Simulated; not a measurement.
# I(V) of Mg(0001) / 4.25 Å vacuum / Mg(0001)

Aim: the current through Mg(0001) / 4.25 Å vacuum / Mg(0001) against voltage, with the density solved under bias.

Main program and level: unnamed code; plane-wave DFT, PBE, PAW files; density and current solved under bias between two reservoirs (Landauer), atoms on ideal sites.

## 1. Set-up

The cell holds 20 atoms: 20 Mg. Cell: a = 3.209 Å, b = 3.209 Å, c = 65.143 Å, α = 90.0°, β = 90.0°, γ = 120.0°. It derives from Mg. Regions: left lead, 10 atoms (10 Mg); right lead, 10 atoms (10 Mg). Vacuum lies along c.

## 2. Current against voltage

The density is solved on a 7×7 mesh with one point along the slab's normal, since vacuum closes the cell; the transmission takes a finer 16×16 mesh, because tunnelling weighs small parts of the zone. The current is taken at 300 K, and the energy step of 0.036 eV resolves that Fermi function; the density is filled with the wider smearing of 0.1 eV, which the coarser mesh needs. The outer part of each lead acts as a reservoir.

The input, input.yaml:

```yaml
crystal:
  lattice:
    - [3.20927, 0.0, 0.0]
    - [-1.604635, 2.7793093476, 0.0]
    - [0.0, 0.0, 65.14297]
  atoms:
    - { symbol: Mg, position: [0.3333333333, 0.6666666667, 0.1074559542] }
    - { symbol: Mg, position: [0.6666666667, 0.3333333333, 0.1474474529] }
    - { symbol: Mg, position: [0.3333333333, 0.6666666667, 0.1874389516] }
    - { symbol: Mg, position: [0.6666666667, 0.3333333333, 0.2274304503] }
    - { symbol: Mg, position: [0.3333333333, 0.6666666667, 0.267421949] }
    - { symbol: Mg, position: [0.6666666667, 0.3333333333, 0.3074134477] }
    - { symbol: Mg, position: [0.3333333333, 0.6666666667, 0.3474049464] }
    - { symbol: Mg, position: [0.6666666667, 0.3333333333, 0.3873964451] }
    - { symbol: Mg, position: [0.3333333333, 0.6666666667, 0.4273879438] }
    - { symbol: Mg, position: [0.6666666667, 0.3333333333, 0.4673794425] }
    - { symbol: Mg, position: [0.6666666667, 0.3333333333, 0.5326205575] }
    - { symbol: Mg, position: [0.3333333333, 0.6666666667, 0.5726120562] }
    - { symbol: Mg, position: [0.6666666667, 0.3333333333, 0.6126035549] }
    - { symbol: Mg, position: [0.3333333333, 0.6666666667, 0.6525950536] }
    - { symbol: Mg, position: [0.6666666667, 0.3333333333, 0.6925865523] }
    - { symbol: Mg, position: [0.3333333333, 0.6666666667, 0.732578051] }
    - { symbol: Mg, position: [0.6666666667, 0.3333333333, 0.7725695497] }
    - { symbol: Mg, position: [0.3333333333, 0.6666666667, 0.8125610484] }
    - { symbol: Mg, position: [0.6666666667, 0.3333333333, 0.8525525471] }
    - { symbol: Mg, position: [0.3333333333, 0.6666666667, 0.8925440458] }
kpoints:
  mp_grid: { grid: [7, 7, 1] }
hamiltonian:
  xc: pbe
scf:
  occupations: { method: fermi_dirac, width: 0.1 }
  max_iter: 80
output:
  current_voltage:
    leads: [[4, 6], [14, 16]]
    bias: [0.3, 0.6, 1.0, 1.5, 2.0, 2.5, 3.0]
    kmesh: [16, 16]
    de: 0.036
    electrode_ends: [9, 10]
  write_potential: true
  write_density: true
  volumetric_format: npy
  elf: true
```

Started as:

```sh
dft run input.yaml --threads 8 --pin off --max-ram 14336MiB --backend cpu --events-out ev --progress --plain --runs-dir out
```

Numbers of over 12 decimals in the logs are rounded to 6 here.

The program printed:

```text
Engine: dft, aarch64-unknown-linux-gnu
Pseudopotentials: kind: paw
Pseudopotential: Mg, paw, valence charge 10, recommended cutoff 420 eV (normal), Mg.paw
Functional definition: PBE
  parameter kappa = 0.804
  parameter beta = 0.066725
  exchange = pbe_x(kappa = kappa, mu = beta*pi^2/3)
  correlation = pbe_c(beta = beta)
Crystal: 20 atoms, lattice volume = 581.046 Å³
Basis set: ecut = 420 eV, 11545 PW (Γ)
Bands: 120, of which v1, the nominal top of the filled ones, is band 100 counted from 1 (99 counted from 0)
Symmetry: 12 space group operations
Space group: P-6m2 (ITA 187), of the structure as read, at distance tolerance 8.3e-5 Å
k-points: 8 of 49 (time reversal used)
Non-local potential: Mg, projectors of the file, l = 0: 3, l = 1: 2, l = 2: 1
PAW form: soft (Blöchl's): semilocal exchange-correlation on the pseudo side does not see the compensation charge
PAW one-centre angular grid: Mg, 110 points (default); XC on 64 Gauss nodes
Initial density: superposition of atomic densities (neutral atoms: chi_scale 0, normalization atom), corrected by the library's trained network
Initial wavefunctions: pseudopotential atomic-orbital guess
Functional: x = pbe(κ = 0.804, μ = 0.219515), c = pbe(β = 0.066725)
SCF iter   1: F=—  HF=-38475.204187 eV  |F-HF|=—  |Δ(HF+E_count)|=         —  Δρ=1.05e-3  dr2=1.11e0  ethr=1.77e-3  ⟨swp⟩=10.8  Hψ=4359  notcnv=0  defer=22
preconditioner: auto → LDOS  [metal: Δε(μ)=0.023 eV  Ē_g=4.980 eV  σ=0.100 eV  W_gap=0.06  n_scr=88 (ndim 8)  ℏωp=9.7 eV  f_vac=0.161  D(μ)=8.85/eV (n_scr^D=34)  β→1.0]
SCF iter   2: F=—  HF=-38475.196250 eV  |F-HF|=—  |Δ(HF+E_count)|=   7.94e-3  Δρ=3.36e-4  dr2=2.17e-2  ethr=5.53e-4  ⟨swp⟩=1.6  Hψ=1120  notcnv=0  defer=19
SCF iter   3: F=—  HF=-38475.195480 eV  |F-HF|=—  |Δ(HF+E_count)|=   7.70e-4  Δρ=1.07e-4  dr2=6.55e-4  ethr=1.09e-5  ⟨swp⟩=2.0  Hψ=1090  notcnv=0  defer=19
SCF iter   4: F=—  HF=-38475.195470 eV  |F-HF|=—  |Δ(HF+E_count)|=   9.62e-6  Δρ=2.45e-5  dr2=1.75e-5  ethr=3.27e-7  ⟨swp⟩=2.1  Hψ=1087  notcnv=0  defer=19
SCF iter   5: F=—  HF=-38475.195384 eV  |F-HF|=—  |Δ(HF+E_count)|=   8.60e-5  Δρ=5.70e-6  dr2=6.19e-7  ethr=8.76e-9  ⟨swp⟩=2.2  Hψ=1599  notcnv=0  defer=19
SCF iter   6: F=-38475.195384 eV  HF=-38475.195384 eV  |F-HF|=1.61e-8  |Δ(HF+E_count)|=   1.63e-8  Δρ=1.72e-6  dr2=2.47e-8  ethr=5.00e-11  ⟨swp⟩=14.1  Hψ=3336  notcnv=0
SCF 1 converged in 6 iterations: F = -38475.195384 eV  dr2 = 2.47e-8
  greatest PAW one-centre occupation: 1.000 electrons in one spin orbital (limit 2), on the Mg atom at site 11 (counted from 0), in its partial waves of l = 0
bias +0 V, iteration  1: dr2 1.65e-2 eV, mean Fermi level 3.8006 eV
bias +0 V, iteration  2: dr2 2.43e-4 eV, mean Fermi level 3.8049 eV
bias +0 V, iteration  3: dr2 1.24e-5 eV, mean Fermi level 3.8056 eV
bias +0 V, iteration  4: dr2 5.09e-7 eV, mean Fermi level 3.8058 eV
bias +0 V, iteration  5: dr2 1.20e-8 eV, mean Fermi level 3.8059 eV
bias +0.3 V, iteration  1: dr2 1.86e1 eV, mean Fermi level 3.7967 eV
bias +0.3 V, iteration  2: dr2 7.21e-1 eV, mean Fermi level 3.8085 eV
bias +0.3 V, iteration  3: dr2 2.92e-3 eV, mean Fermi level 3.8087 eV
bias +0.3 V, iteration  4: dr2 4.04e-5 eV, mean Fermi level 3.8092 eV
bias +0.3 V, iteration  5: dr2 1.10e-6 eV, mean Fermi level 3.8092 eV
bias +0.3 V, iteration  6: dr2 1.76e-7 eV, mean Fermi level 3.8092 eV
bias +0.3 V, iteration  7: dr2 8.21e-9 eV, mean Fermi level 3.8092 eV
bias +0.6 V, iteration  1: dr2 1.81e-2 eV, mean Fermi level 3.8092 eV
bias +0.6 V, iteration  2: dr2 4.66e-4 eV, mean Fermi level 3.8085 eV
bias +0.6 V, iteration  3: dr2 4.44e-5 eV, mean Fermi level 3.8080 eV
bias +0.6 V, iteration  4: dr2 1.50e-5 eV, mean Fermi level 3.8078 eV
bias +0.6 V, iteration  5: dr2 7.16e-7 eV, mean Fermi level 3.8078 eV
bias +0.6 V, iteration  6: dr2 2.70e-8 eV, mean Fermi level 3.8077 eV
bias +1 V, iteration  1: dr2 1.01e-2 eV, mean Fermi level 3.8044 eV
bias +1 V, iteration  2: dr2 5.18e-4 eV, mean Fermi level 3.8028 eV
bias +1 V, iteration  3: dr2 1.67e-4 eV, mean Fermi level 3.8022 eV
bias +1 V, iteration  4: dr2 1.03e-5 eV, mean Fermi level 3.8020 eV
bias +1 V, iteration  5: dr2 3.05e-6 eV, mean Fermi level 3.8020 eV
bias +1 V, iteration  6: dr2 1.14e-7 eV, mean Fermi level 3.8020 eV
bias +1 V, iteration  7: dr2 5.03e-8 eV, mean Fermi level 3.8020 eV
bias +1.5 V, iteration  1: dr2 2.61e-1 eV, mean Fermi level 3.7908 eV
bias +1.5 V, iteration  2: dr2 1.16e-2 eV, mean Fermi level 3.7898 eV
bias +1.5 V, iteration  3: dr2 2.59e-3 eV, mean Fermi level 3.7903 eV
bias +1.5 V, iteration  4: dr2 3.92e-5 eV, mean Fermi level 3.7901 eV
bias +1.5 V, iteration  5: dr2 3.31e-6 eV, mean Fermi level 3.7901 eV
bias +1.5 V, iteration  6: dr2 2.79e-6 eV, mean Fermi level 3.7901 eV
bias +1.5 V, iteration  7: dr2 2.83e-7 eV, mean Fermi level 3.7901 eV
bias +1.5 V, iteration  8: dr2 8.22e-9 eV, mean Fermi level 3.7901 eV
bias +2 V, iteration  1: dr2 5.45e-1 eV, mean Fermi level 3.7714 eV
bias +2 V, iteration  2: dr2 1.00e-2 eV, mean Fermi level 3.7694 eV
bias +2 V, iteration  3: dr2 2.80e-3 eV, mean Fermi level 3.7701 eV
bias +2 V, iteration  4: dr2 1.79e-5 eV, mean Fermi level 3.7698 eV
bias +2 V, iteration  5: dr2 7.26e-6 eV, mean Fermi level 3.7698 eV
bias +2 V, iteration  6: dr2 3.42e-7 eV, mean Fermi level 3.7698 eV
bias +2 V, iteration  7: dr2 2.96e-8 eV, mean Fermi level 3.7698 eV
[...]
bias +2.5 V, iteration  5: dr2 4.92e-6 eV, mean Fermi level 3.7623 eV
bias +2.5 V, iteration  6: dr2 1.90e-7 eV, mean Fermi level 3.7622 eV
bias +2.5 V, iteration  7: dr2 4.94e-9 eV, mean Fermi level 3.7622 eV
bias +3 V, iteration  1: dr2 6.07e-1 eV, mean Fermi level 3.7603 eV
bias +3 V, iteration  2: dr2 4.86e-2 eV, mean Fermi level 3.7636 eV
bias +3 V, iteration  3: dr2 1.77e-2 eV, mean Fermi level 3.7610 eV
bias +3 V, iteration  4: dr2 2.87e-3 eV, mean Fermi level 3.7623 eV
bias +3 V, iteration  5: dr2 3.96e-4 eV, mean Fermi level 3.7620 eV
bias +3 V, iteration  6: dr2 3.73e-5 eV, mean Fermi level 3.7618 eV
bias +3 V, iteration  7: dr2 3.90e-6 eV, mean Fermi level 3.7617 eV
bias +3 V, iteration  8: dr2 6.49e-7 eV, mean Fermi level 3.7617 eV
bias +3 V, iteration  9: dr2 2.20e-8 eV, mean Fermi level 3.7617 eV
transmission: 108 of 1080 steps passed
transmission: 216 of 1080 steps passed
[...]
transmission: 1140 of 1140 steps passed
WARN: The output density's exchange-correlation potential varies sharply where the density is thin. Do not read a vacuum level from v_tot or v_xc, or from such a field of the output density. On a cell that repeats whose density bears no net charge and no dipole along the vacuum's axis use v_es (v_loc + v_h of the components); under efield.dipole_correction with no amplitude use v_es + v_field, which holds any externa [...]
SCF converged after 6 iterations
Free energy (F): -38475.195384 eV
Harris-Foulkes:  -38475.195384 eV  (|F-HF|=1.61e-8)
Internal energy: -38474.905430 eV  (E = F + TS)
E sigma→0 (E₀):  -38475.050407 eV
Entropy (-TS):   -0.289954 eV (-14.498 meV/atom)
Fermi energy:    3.799991 eV
--- Per-component energies (eV) ---
  E_band       = -7539.969296
  E_kinetic    = 1492.036704
  E_local      = -152049.057851  (includes V_loc(G=0)·N_el)
  E_nonlocal   = 1914.880900
  E_hartree    = 71199.935482
  E_xc         = -564.746058
  E_vxc        = -728.381060  (∫ρ·V_xc dr)
  E_paw        = -5852.278810  (= ΣΔE_a)
  E_vpaw       = -569.346596  (= ΣTr[D̂ρ^β])
  E_aug_tail   = -0.000075  (compensation charges beyond the density's cutoff)
  E_ewald      = 45384.324279
  E_smearing   = -0.289954  (= −TS)
  E_closure    = 0.000000  (closes the sum)
  Σ components = -38475.195384   (vs F -38475.195384, Δ=0.00e0)
--- Band table (eV; the first three rows and the last of 8) ---
  k-point 0: bands = [... 96 lower, 0.6805, 0.8539, 1.5375, 1.8152, 2.2620, 2.5766, 3.4042, 3.7086, ... 16 higher]
  k-point 1: bands = [... 96 lower, 1.0652, 1.2375, 1.9195, 2.1992, 2.6310, 2.9466, 3.7773, 4.0780, ... 16 higher]
  k-point 2: bands = [... 96 lower, 2.2041, 2.3717, 3.0446, 3.3196, 3.7348, 4.0441, 4.8276, 5.1156, ... 16 higher]
  k-point 7: bands = [... 96 lower, 4.1110, 4.1406, 4.1413, 4.1638, 4.1693, 4.2078, 4.2835, 4.2891, ... 16 higher]
--- Current–voltage curve ---
  leads      : [4, 6] from 7.00 to 30.45 and [14, 16] from 34.70 to 58.14 Å, reservoirs outside 21.92 and 43.22
  electrodes : end at 30.45 and 34.70 Å
  density    : 169 bands, filled at a thermal energy of 1.000e-1 eV; current at 300 K
  bias (V)   current (A)   every other point   every other energy   edges, levels   drop (V)   electrons moved   misfit (meV)   iterations
        +0      0.0000e0            0.0000e0             0.0000e0        0.0000e0     +0.000            0.00e0           21.6   5
      +0.3     6.6106e-6           7.2086e-6            6.6082e-6      8.6280e-10     +0.217           5.20e-3           42.8   7
      +0.6     1.0936e-5           1.0984e-5            1.0937e-5       1.6112e-9     +0.448           1.07e-2           58.7   6
        +1     1.8337e-5           1.8353e-5            1.8338e-5       1.1857e-8     +0.753           1.80e-2           84.8   7
      +1.5     2.9911e-5           2.9666e-5            2.9913e-5       2.1437e-8     +1.077           2.60e-2          149.1   8
        +2     4.2484e-5           4.1067e-5            4.2489e-5       3.8205e-8     +1.356           3.18e-2          236.2   7
      +2.5     5.6301e-5           5.4556e-5            5.6312e-5       2.3231e-8     +1.705           3.94e-2          279.8   7
        +3     7.0424e-5           6.7731e-5            7.0445e-5       2.4672e-8     +2.117           5.02e-2          294.7   9
  At 0 V the conductance is 2.5450e-5 S, 2.8533e14 S/m².
```

The job ended after 8 min (8 threads of Arm Neoverse V1, shared host; peak memory 3.6 GiB; 53 min of CPU time).

Reading the cycles: dr2 is the Hartree energy of the density residual (eV), the measure of convergence; HF is the Harris–Foulkes estimate of the energy, which meets the free energy F at convergence.

This step gave:

- free energy: -38475.1954 eV
- energy at zero smearing: -38475.0504 eV
- Fermi energy: 3.800 eV
- conductance at 0 V: 2.85e14 S/m²
- conductance at 0 V per cell: 0.3285 G₀
- current at 0.3 V: 6.61e-6 A
- voltage drop at 0.3 V: 0.2170 V
- current at 0.6 V: 1.09e-5 A
- voltage drop at 0.6 V: 0.4478 V
- current at 1 V: 1.83e-5 A
- voltage drop at 1 V: 0.7527 V
- current at 1.5 V: 2.99e-5 A
- voltage drop at 1.5 V: 1.077 V
- current at 2 V: 4.25e-5 A
- voltage drop at 2 V: 1.356 V
- current at 2.5 V: 5.63e-5 A

Cell area 8.920 Å². Current through one cell, I against bias:

| bias (V) | current through one cell, I (μA) |
| --- | --- |
| 0.00 | 0 |
| 0.30 | 6.61 |
| 0.60 | 10.9 |
| 1.00 | 18.3 |
| 1.50 | 29.9 |
| 2.00 | 42.5 |
| 2.50 | 56.3 |
| 3.00 | 70.4 |

Curves for up to five of the biases; the window between the two Fermi levels is ±V/2. Transmission per spin, zone mean against energy, zero at the mean Fermi level; read off at these points:

| energy (eV) | 0 V | 0.6 V | 1.5 V | 2 V | 3 V |
| --- | --- | --- | --- | --- | --- |
| -1.70 | - | - | - | - | 0.149 |
| -1.60 | - | - | - | - | 0.157 |
| -1.50 | - | - | - | - | 0.163 |
| -1.40 | - | - | - | - | 0.174 |
| -1.30 | - | - | - | - | 0.186 |
| -1.20 | - | - | - | 0.190 | 0.182 |
| -1.10 | - | - | - | 0.205 | 0.200 |
| -1.00 | - | - | 0.200 | 0.207 | 0.215 |
| -0.90 | - | - | 0.185 | 0.205 | 0.236 |
| -0.80 | - | - | 0.186 | 0.208 | 0.247 |
| -0.70 | - | - | 0.177 | 0.204 | 0.253 |
| -0.60 | - | - | 0.190 | 0.210 | 0.269 |
| -0.50 | - | 0.178 | 0.188 | 0.211 | 0.238 |
| -0.40 | - | 0.194 | 0.212 | 0.211 | 0.278 |
| -0.30 | - | 0.211 | 0.203 | 0.220 | 0.297 |
| -0.20 | 0.284 | 0.213 | 0.202 | 0.224 | 0.310 |
| -0.10 | 0.307 | 0.240 | 0.201 | 0.194 | 0.310 |
| 0.00 | 0.321 | 0.225 | 0.181 | 0.248 | 0.316 |
| 0.07 | 0.359 | 0.243 | 0.236 | 0.279 | 0.323 |
| 0.10 | 0.352 | 0.241 | 0.255 | 0.289 | 0.333 |
| 0.18 | 0.390 | 0.229 | 0.285 | 0.276 | 0.350 |
| 0.20 | 0.364 | 0.228 | 0.298 | 0.284 | 0.352 |
| 0.30 | - | 0.268 | 0.298 | 0.294 | 0.343 |
| 0.40 | - | 0.329 | 0.300 | 0.366 | 0.330 |
| 0.50 | - | 0.370 | 0.344 | 0.318 | 0.344 |
| 0.60 | - | - | 0.385 | 0.358 | 0.312 |
| 0.70 | - | - | 0.399 | 0.376 | 0.310 |
| 0.76 | - | - | 0.436 | 0.397 | 0.304 |
| 0.80 | - | - | 0.392 | 0.410 | 0.348 |
| 0.83 | - | - | 0.392 | 0.424 | 0.362 |
| 0.90 | - | - | 0.396 | 0.387 | 0.350 |
| 1.00 | - | - | 0.381 | 0.377 | 0.389 |
| 1.10 | - | - | - | 0.383 | 0.424 |
| 1.20 | - | - | - | 0.382 | 0.420 |
| 1.30 | - | - | - | - | 0.400 |
| 1.40 | - | - | - | - | 0.415 |
| 1.50 | - | - | - | - | 0.460 |
| 1.60 | - | - | - | - | 0.411 |
| 1.70 | - | - | - | - | 0.418 |

The open channels of the leads at 0 V, zone mean by energy, zero at the Fermi level:

| energy (eV) | channels left | channels right |
| --- | --- | --- |
| -0.288 | 0.848 | 0.848 |
| -0.252 | 0.824 | 0.824 |
| -0.216 | 0.871 | 0.871 |
| -0.180 | 0.895 | 0.895 |
| -0.144 | 0.941 | 0.941 |
| -0.108 | 0.941 | 0.941 |
| -0.072 | 0.941 | 0.941 |
| -0.036 | 0.941 | 0.941 |
| 0.000 | 0.918 | 0.918 |
| 0.036 | 1.06 | 1.06 |
| 0.072 | 1.06 | 1.06 |
| 0.108 | 0.965 | 0.965 |
| 0.144 | 0.988 | 0.988 |
| 0.180 | 1.08 | 1.08 |
| 0.216 | 1.01 | 1.01 |
| 0.252 | 1.01 | 1.01 |
| 0.288 | 0.965 | 0.965 |

Table of Hartree potential energy less that at 0 V, planar mean by z:

| z (Å) | 0.3 V (eV) | 0.6 V (eV) | 1 V (eV) | 1.5 V (eV) | 2 V (eV) | 2.5 V (eV) | 3 V (eV) |
| --- | --- | --- | --- | --- | --- | --- | --- |
| 0.0 | -0.00768 | -0.00654 | 0.00479 | 0.00137 | -0.0100 | -0.00762 | 0.00206 |
| 2.5 | 0.0659 | 0.138 | 0.248 | 0.363 | 0.476 | 0.598 | 0.727 |
| 5.0 | 0.134 | 0.269 | 0.463 | 0.684 | 0.906 | 1.13 | 1.37 |
| 7.5 | 0.152 | 0.300 | 0.496 | 0.730 | 0.955 | 1.19 | 1.44 |
| 10.0 | 0.145 | 0.288 | 0.479 | 0.708 | 0.932 | 1.17 | 1.41 |
| 12.5 | 0.138 | 0.275 | 0.457 | 0.675 | 0.884 | 1.11 | 1.34 |
| 15.0 | 0.128 | 0.257 | 0.429 | 0.634 | 0.828 | 1.04 | 1.26 |
| 17.5 | 0.124 | 0.248 | 0.418 | 0.619 | 0.808 | 1.01 | 1.24 |
| 20.0 | 0.115 | 0.234 | 0.393 | 0.573 | 0.735 | 0.917 | 1.12 |
| 22.5 | 0.118 | 0.240 | 0.401 | 0.588 | 0.765 | 0.964 | 1.18 |
| 25.0 | 0.104 | 0.216 | 0.357 | 0.522 | 0.697 | 0.895 | 1.10 |
| 27.5 | 0.0996 | 0.205 | 0.342 | 0.513 | 0.688 | 0.880 | 1.08 |
| 30.0 | 0.0997 | 0.206 | 0.342 | 0.506 | 0.665 | 0.827 | 1.00 |
| 32.5 | 0.00331 | 0.00771 | 0.0262 | 0.0753 | 0.102 | 0.0692 | 0.0743 |
| 35.0 | -0.1000 | -0.204 | -0.347 | -0.511 | -0.651 | -0.824 | -1.04 |
| 37.5 | -0.0911 | -0.179 | -0.307 | -0.447 | -0.560 | -0.718 | -0.921 |
| 40.0 | -0.0951 | -0.195 | -0.338 | -0.483 | -0.599 | -0.764 | -0.971 |
| 42.5 | -0.106 | -0.218 | -0.366 | -0.507 | -0.610 | -0.758 | -0.952 |
| 45.0 | -0.108 | -0.227 | -0.382 | -0.542 | -0.675 | -0.843 | -1.04 |
| 47.5 | -0.119 | -0.245 | -0.407 | -0.598 | -0.780 | -0.974 | -1.18 |
| 50.0 | -0.128 | -0.264 | -0.444 | -0.672 | -0.898 | -1.12 | -1.34 |
| 52.5 | -0.138 | -0.281 | -0.472 | -0.718 | -0.971 | -1.21 | -1.44 |
| 55.0 | -0.145 | -0.293 | -0.493 | -0.755 | -1.03 | -1.28 | -1.52 |
| 57.5 | -0.153 | -0.307 | -0.518 | -0.788 | -1.06 | -1.32 | -1.57 |
| 60.0 | -0.148 | -0.289 | -0.481 | -0.720 | -0.977 | -1.21 | -1.44 |
| 62.5 | -0.0852 | -0.160 | -0.254 | -0.382 | -0.525 | -0.648 | -0.765 |

Electrostatic potential energy in the ca plane at fractional y = 0.333, with atoms of Mg within 0.2 Å of it. With pseudopotentials it is smooth inside the atoms' cores, unlike the true potential.

Values in eV, 5 rows by 16 columns, each cell a mean:
```
  4   4   0 -20   1   4   4   2 -19  -3   4   4   6   7   7   8
  5   5  -7 -45  -5   5   5   0 -41 -15   5   6   7   7   7   8
  4   4  -1 -22   0   4   4   2 -20  -4   4   4   6   7   7   8
 -1   1   5   2   5   1   0   5   2   4   2  -1   5   7   7   8
 -1   1   5   2   5   1   0   5   3   4   2  -1   5   7   7   8
```
Columns run along c (16.0 Å, from fractional 0.72 to 0.97 of the cell; values clipped at the 3rd and 97th percentile), rows up along a (3.2 Å). Atoms in or near the plane, at fractional coordinates: Mg at (0.77, 0.67), Mg at (0.85, 0.67).

ELF in the ca plane at fractional y = 0.333, with atoms of Mg within 0.2 Å of it. It is the smooth field of the valence electrons, not physical close to the nuclei.

Ten even steps from '0' (0.00) to '9' (0.77), each cell a mean:
```
65456751111157754567621111366656787531000000
77777731444127788887403442157889998631000000
88888722434226888887415344157899998631000000
77777731444137777787513442167889998631000000
64346752111257654467631111466545687531000000
31114666444566411135665445664211256531000000
20013667777766310025666777654100146531000000
31114665433566421136664335665211267531000000
```
Columns run along c (16.0 Å, from fractional 0.72 to 0.97 of the cell), rows up along a (3.2 Å). Atoms in or near the plane, at fractional coordinates: Mg at (0.77, 0.67), Mg at (0.85, 0.67).

Valence density in the ca plane at fractional y = 0.333, with atoms of Mg within 0.2 Å of it. It is the smooth field of the valence electrons, not physical close to the nuclei.

Ten steps, logarithmic in the rise over the least value, from '0' (0 e/Å³) to '9' (24 e/Å³), each cell a mean:
```
00000000121000000000001221000000000000000000
00000002686100000000014873000000000000000000
00000003898200000000016995100000000000000000
00000001576100000000004773000000000000000000
00000000121000000000001211000000000000000000
00000000000000000000000000000000000000000000
00000000000000000000000000000000000000000000
00000000000000000000000000000000000000000000
```
Columns run along c (16.0 Å, from fractional 0.72 to 0.97 of the cell), rows up along a (3.2 Å). Atoms in or near the plane, at fractional coordinates: Mg at (0.77, 0.67), Mg at (0.85, 0.67).

The biased cycles converged, and the potential of a lead differs from one period to the next by at most 295 meV, more than the few hundredths of an eV wanted.

By hand: at 3 V the transmission averages 0.303 per spin between −V/2 and V/2, so I ≈ G0 T V = 7.748×10⁻⁵ S × 0.303 × 3 V = 7.0e-5 A, against 7.0e-5 A from the program's sum.

## 3. Slope of the curve

This step: plane-wave DFT, PBE, PAW files; density and current solved under bias between two reservoirs (Landauer), differences of the sweep.

The dI/dV by differences by bias:

| bias (V) | dI/dV by differences (G0 a cell) |
| --- | --- |
| 0.15 | 0.284 |
| 0.45 | 0.186 |
| 0.80 | 0.239 |
| 1.25 | 0.299 |
| 1.75 | 0.325 |
| 2.25 | 0.357 |
| 2.75 | 0.365 |

(Part 1 of 2 ends here.)

[Logs are printed without paths, hosts, clocks, repeated set-up lines and the standing remarks that a program may print on its own settings, such as how far it seeks lower states.]

[Hosts, paths, dates, database ids (printed as entryN), source tags and the programs' standing remarks are cut or masked in the printed files.]
